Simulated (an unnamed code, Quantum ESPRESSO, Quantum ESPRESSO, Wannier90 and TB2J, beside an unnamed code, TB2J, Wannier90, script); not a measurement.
# free-standing square Ru monolayer, spacing 3.069 A: exchange couplings from Wannier functions

Aim: the exchange couplings of free-standing square Ru monolayer, spacing 3.069 A from a Wannier model by TB2J, checked against a sum over the plane-wave states themselves.

Calculated with Quantum ESPRESSO, Wannier90 and TB2J, beside the unnamed code; PBE, plane waves, collinear spins.

This account leaves out most program logs.

In doubt: couplings from runs with rigid moments are approximate, which would bear on exchange couplings and what follows from them.

## 1. Set-up

The cell holds 1 atom: 1 Ru. Its edges and angles: a = 3.069 Å, b = 3.069 Å, c = 14.000 Å, α = 90.0°, β = 90.0°, γ = 90.0°. model lattice. Vacuum lies along c.

 

## 2. The magnetic state

Isotropic couplings come from the two spin channels of a collinear state, so this run has no spin–orbit coupling. It also sets the energy scale for the windows.

Starting order: parallel moments.

scf.in reads:

```
&control
  calculation = 'scf', prefix = 'w', outdir = './tmp', pseudo_dir = './pseudo'
/
&system
  ibrav = 0, nat = 1, ntyp = 1
  ecutwfc = 71
  occupations = 'smearing', smearing = 'gauss', degauss = 0.009996
  nbnd = 16
  nspin = 2
  starting_magnetization(1) = 0.141
/
&electrons
  conv_thr = 1e-09, mixing_beta = 0.4, mixing_mode = 'local-TF', electron_maxstep = 100
/
CELL_PARAMETERS angstrom
 3.06900000 0.00000000 0.00000000
 0.00000000 3.06900000 0.00000000
 0.00000000 0.00000000 14.00000000
ATOMIC_SPECIES
 Ru 1.0 Ru.upf
ATOMIC_POSITIONS crystal
 Ru 0.00000000 0.00000000 0.50000000
K_POINTS automatic
 7 7 1 0 0 0
```

The run is started by

```
$ OMP_NUM_THREADS=1 mpirun -n 2 pw.x -nk 2 -in scf.in > scf.out
```

Read from the output:

```
Fermi energy           : -1.534 eV
magnetization          : 2.69 μB
absolute magnetization : 2.73 μB
```

Spin moment in the sphere by atom:

| atom | spin moment in the sphere (μB) |
| --- | --- |
| Ru1 | 2.50 |

The run ends ferromagnetic, in the typed pattern.

## 3. Non-self-consistent run

This interface needs every point of a uniform mesh, without symmetry, and many empty states for the outer window.

nscf.in reads:

```
&control
  calculation = 'nscf', prefix = 'w', outdir = './tmp', pseudo_dir = './pseudo', verbosity = 'low'
/
&system
  ibrav = 0, nat = 1, ntyp = 1
  ecutwfc = 71
  occupations = 'smearing', smearing = 'gauss', degauss = 0.009996
  nbnd = 45
  nspin = 2
  starting_magnetization(1) = 0.141
  nosym = .true., noinv = .true.
/
&electrons
  conv_thr = 1e-09, mixing_beta = 0.4, mixing_mode = 'local-TF', electron_maxstep = 100, diago_full_acc = .true.
/
CELL_PARAMETERS angstrom
 3.06900000 0.00000000 0.00000000
 0.00000000 3.06900000 0.00000000
 0.00000000 0.00000000 14.00000000
ATOMIC_SPECIES
 Ru 1.0 Ru.upf
ATOMIC_POSITIONS crystal
 Ru 0.00000000 0.00000000 0.50000000
K_POINTS crystal
25
 0.0000000000 0.0000000000 0.0000000000 0.04000000
 0.0000000000 0.2000000000 0.0000000000 0.04000000
 0.0000000000 0.4000000000 0.0000000000 0.04000000
 ... (the rest of the uniform mesh)
```

The run is started by

```
$ OMP_NUM_THREADS=1 mpirun -n 2 pw.x -nk 2 -in nscf.in > nscf.out
```

## 4. The interface to Wannier90, spin up

Overlaps and projections are written for Wannier90; the same call with spin_component = 'down' serves the other channel.

pw2wan.in reads:

```
&inputpp
  outdir = './tmp', prefix = 'w', seedname = 'w_up'
  write_mmn = .true., write_amn = .true., spin_component = 'up'
/
```

The run is started by

```
$ OMP_NUM_THREADS=1 mpirun -n 2 pw2wannier90.x -in pw2wan.in > pw2wannier90_up.out
```

## 5. Wannier90, spin up

The subspace is chosen for smoothness across the zone with the frozen states kept; with no localisation steps the functions are the projections of the trial orbitals on that subspace.

w_up.win reads:

```
num_wann = 9
num_bands = 41
exclude_bands = 1-4
dis_win_max = 23.72
dis_froz_max = 1.47
dis_num_iter = 200
dis_conv_tol = 1e-7
dis_mix_ratio = 0.8
num_iter = 0
conv_tol = 1e-6
conv_window = 4
num_print_cycles = 50
guiding_centres = true
write_hr = true
write_xyz = true
begin projections
f=0.000000,0.000000,0.500000:s;p;d
end projections
begin unit_cell_cart
ang
 3.06900000 0.00000000 0.00000000
 0.00000000 3.06900000 0.00000000
 0.00000000 0.00000000 14.00000000
end unit_cell_cart
begin atoms_frac
Ru 0.00000000 0.00000000 0.50000000
end atoms_frac
mp_grid = 5 5 1
begin kpoints
 0.0000000000 0.0000000000 0.0000000000
 0.0000000000 0.2000000000 0.0000000000
 0.0000000000 0.4000000000 0.0000000000
 ... (the rest of the uniform mesh)
end kpoints
```

The run is started by

```
$ OMP_NUM_THREADS=1 mpirun -n 2 wannier90.x w_up > wannier90_up.out
```

Hardware: 2 MPI ranks.

Read from the output:

- gauge-invariant spread: 9.811 Å²
- diagonal spread: 0 Å²
- off-diagonal spread: 5.850 Å²
- total spread: 15.66 Å²

Interpolated by postw90 (geninterp) along a path through the zone, the model misses the run's bands near the Fermi energy by 8.2 meV r.m.s. (42 meV at most).

## 6. Wannier90, spin down

w_dn.win is the same file as w_up.win; the overlaps are those of the other spin channel.

The run is started by

```
$ OMP_NUM_THREADS=1 mpirun -n 2 wannier90.x w_dn > wannier90_dn.out
```

Numbers from this step:

* gauge-invariant spread: 10.34 Å²
* diagonal spread: 0 Å²
* off-diagonal spread: 6.259 Å²
* total spread: 16.60 Å²

Interpolated by postw90 (geninterp) along a path through the zone, the model misses the run's bands near the Fermi energy by 7.2 meV r.m.s. (26 meV at most).

## 7. Couplings by TB2J, mesh 5×5×1

TB2J builds Green's functions from the two spin models and rotates the on-site exchange splitting of each magnetic atom.

The run is started by

```
$ OMP_NUM_THREADS=1 wann2J.py --posfile POSCAR --efermi -1.5340 --kmesh 5 5 1 --elements Ru --prefix_up w_up --prefix_down w_dn --emin -4.8 --nz 60 --rcut 8 --np 1 --output_path TB2J_results > tb2j.out
```

exchange.out, its first lines:

```text
==========================================================================================
Information:
Exchange parameters generated by TB2J 0.9.22
 Input from collinear Wannier90 data.
 Tight binding data from ./.
 Prefix of wannier function files:w_up and w_dn.
Warning: Please check if the noise level of Wannier function Hamiltonian to make sure it is much smaller than the exchange values.

Wannier90 WS interpolation: global ndegen Wigner-Seitz weights (scheme 1).

==========================================================================================
Cell (Angstrom):
3.06900000  0.00000000  0.00000000
0.00000000  3.06900000  0.00000000
0.00000000  0.00000000  14.00000000

==========================================================================================
Atoms:
(Note: charge and magmoms only count the wannier functions.)
Atom number        x             y             z       w_charge  w_magmom
Ru1             0.00000000    0.00000000    7.00000000    8.0251    2.5394
Total                                                     8.0251    2.5394

==========================================================================================
Orbitals used in decomposition:
The name of the orbitals for the decomposition:
Ru1 : ['orb_1', 'orb_2', 'orb_3', 'orb_4', 'orb_5', 'orb_6', 'orb_7', 'orb_8', 'orb_9']

==========================================================================================
Exchange:
    i      j          R        J_iso(meV)          vector          distance(A)
----------------------------------------------------------------------------------------
   Ru1   Ru1   ( -1,   0,   0) 20.8809   (-3.069,  0.000,  0.000)  3.069
J_iso: 20.8809
Combined J tensor (meV) [J = Jiso*I + DMI_antisymmetric + Jani_symmetric]:
[[20.881  0.     0.   ]
 [ 0.    20.881  0.   ]
 [ 0.     0.    20.881]]
----------------------------------------------------------------------------------------
   Ru1   Ru1   (  0,  -1,   0) 20.8809   ( 0.000, -3.069,  0.000)  3.069
J_iso: 20.8809
Combined J tensor (meV) [J = Jiso*I + DMI_antisymmetric + Jani_symmetric]:
[[20.881  0.     0.   ]
 [ 0.    20.881  0.   ]
 [ 0.     0.    20.881]]
----------------------------------------------------------------------------------------
   Ru1   Ru1   (  0,   1,   0) 20.8809   ( 0.000,  3.069,  0.000)  3.069
J_iso: 20.8809
Combined J tensor (meV) [J = Jiso*I + DMI_antisymmetric + Jani_symmetric]:
[[20.881  0.     0.   ]
 [ 0.    20.881  0.   ]
 [ 0.     0.    20.881]]
----------------------------------------------------------------------------------------
   Ru1   Ru1   (  1,   0,   0) 20.8809   ( 3.069,  0.000,  0.000)  3.069
J_iso: 20.8809
Combined J tensor (meV) [J = Jiso*I + DMI_antisymmetric + Jani_symmetric]:
[[20.881  0.     0.   ]
 [ 0.    20.881  0.   ]
 [ 0.     0.    20.881]]
----------------------------------------------------------------------------------------
```

## 8. Couplings by TB2J, mesh 7×7×1

A finer mesh tests the convergence of the sums.

The run is started by

```
$ OMP_NUM_THREADS=1 wann2J.py --posfile POSCAR --efermi -1.5340 --kmesh 7 7 1 --elements Ru --prefix_up w_up --prefix_down w_dn --emin -4.8 --nz 60 --rcut 8 --np 1 --output_path TB2J_results > tb2j.out
```

From the coarser to the finer mesh the mean of the nearest shell goes from 20.9 to 19.0 meV.

## 9. The force theorem without a model

The same theorem can be summed over the plane-wave states with the whole exchange field, which needs no model and serves as the reference.

input.yaml reads:

```yaml
crystal:
  lattice:
    - [3.069, 0.0, 0.0]
    - [0.0, 3.069, 0.0]
    - [0.0, 0.0, 14.0]
  atoms:
    - { symbol: Ru, position: [0.0, 0.0, 0.5], spin: 1.5 }
magnetization:
  spin_polarized: true
kpoints:
  mp_grid: { grid: [7, 7, 1] }
scf:
  occupations: { method: fermi_dirac, width: 0.1 }
  max_iter: 120
hamiltonian:
  xc: pbe
output:
  eigenstates:
    nscf_kmesh: { grid: [8, 8, 1] }
    top_band: c24
    exchange_couplings: { magnetic: [{ species: Ru }], moments: rigid }
```

The run is started by

```
$ dft run input.yaml --threads 2 --pin off --max-ram 5120MiB --backend cpu --events-out ev --progress --plain --runs-dir out
```

Wall time 4 s (2 threads); peak memory 0.39 GiB.

Both sets by shell (meV; means, or a range where the pairs of a shell differ clearly):

```csv
pair,distance (Å),pairs,TB2J,without a model
Ru-Ru,3.069,4,19.0,26.8
Ru-Ru,4.340,4,-4.11,-2.34
Ru-Ru,6.138,4,-4.67,-4.44
```

## 10. Outcome

```yaml
j_of_ru_ru_at_3p069_a_tb2j: 19.0 meV
j_of_ru_ru_at_3p069_a_without_a_model: 26.8 meV
r_m_s_difference_over_the_listed_pairs: 29 % of the reference
```

For the strongest shell of the reference, Ru-Ru at 3.069 Å, TB2J gives 19.0 meV and the sum without a model 26.8 meV; over all listed pairs the two differ by 29 % of the reference (r.m.s.). The TB2J set misses by more than a quarter, so it isn't confirmed. TB2J takes the on-site part of the exchange splitting and leaves out spin-dependent hoppings, so its couplings hang on the Wannier functions; known faults of TB2J with misplaced Wannier centres can add to a miss. The reference is free of that choice, but its convergence in the mesh wasn't tested. Potentials (norm-conserving and PAW), meshes and smearings (0.136 and 0.1 eV) differ too, and the largest site moments are 2.50 and 2.50 μB. Both rotate rigid moments at a frozen potential, which can miss size and sign. The typed state was kept; it was not shown to be the lowest, and a real sample may order otherwise.

[Logs and program files are shortened in this print: banners, set-up blocks, solver, clock and traceback lines can be left out without a mark of their own.]

[Logs are printed without paths, hosts, clocks, repeated set-up lines and the standing remarks that a program may print on its own settings, such as how far it seeks lower states.]

[Hosts, paths, dates, database ids (printed as entryN), source tags and the programs' standing remarks are cut or masked in the printed files.]

[Where a cell is said to come from a database of computed structures, the database is the Materials Project.]

[Lattice constants of own cells that a recipe calls measured were typed without a cited source.]

[This study's Quantum ESPRESSO runs used version 7.5.]
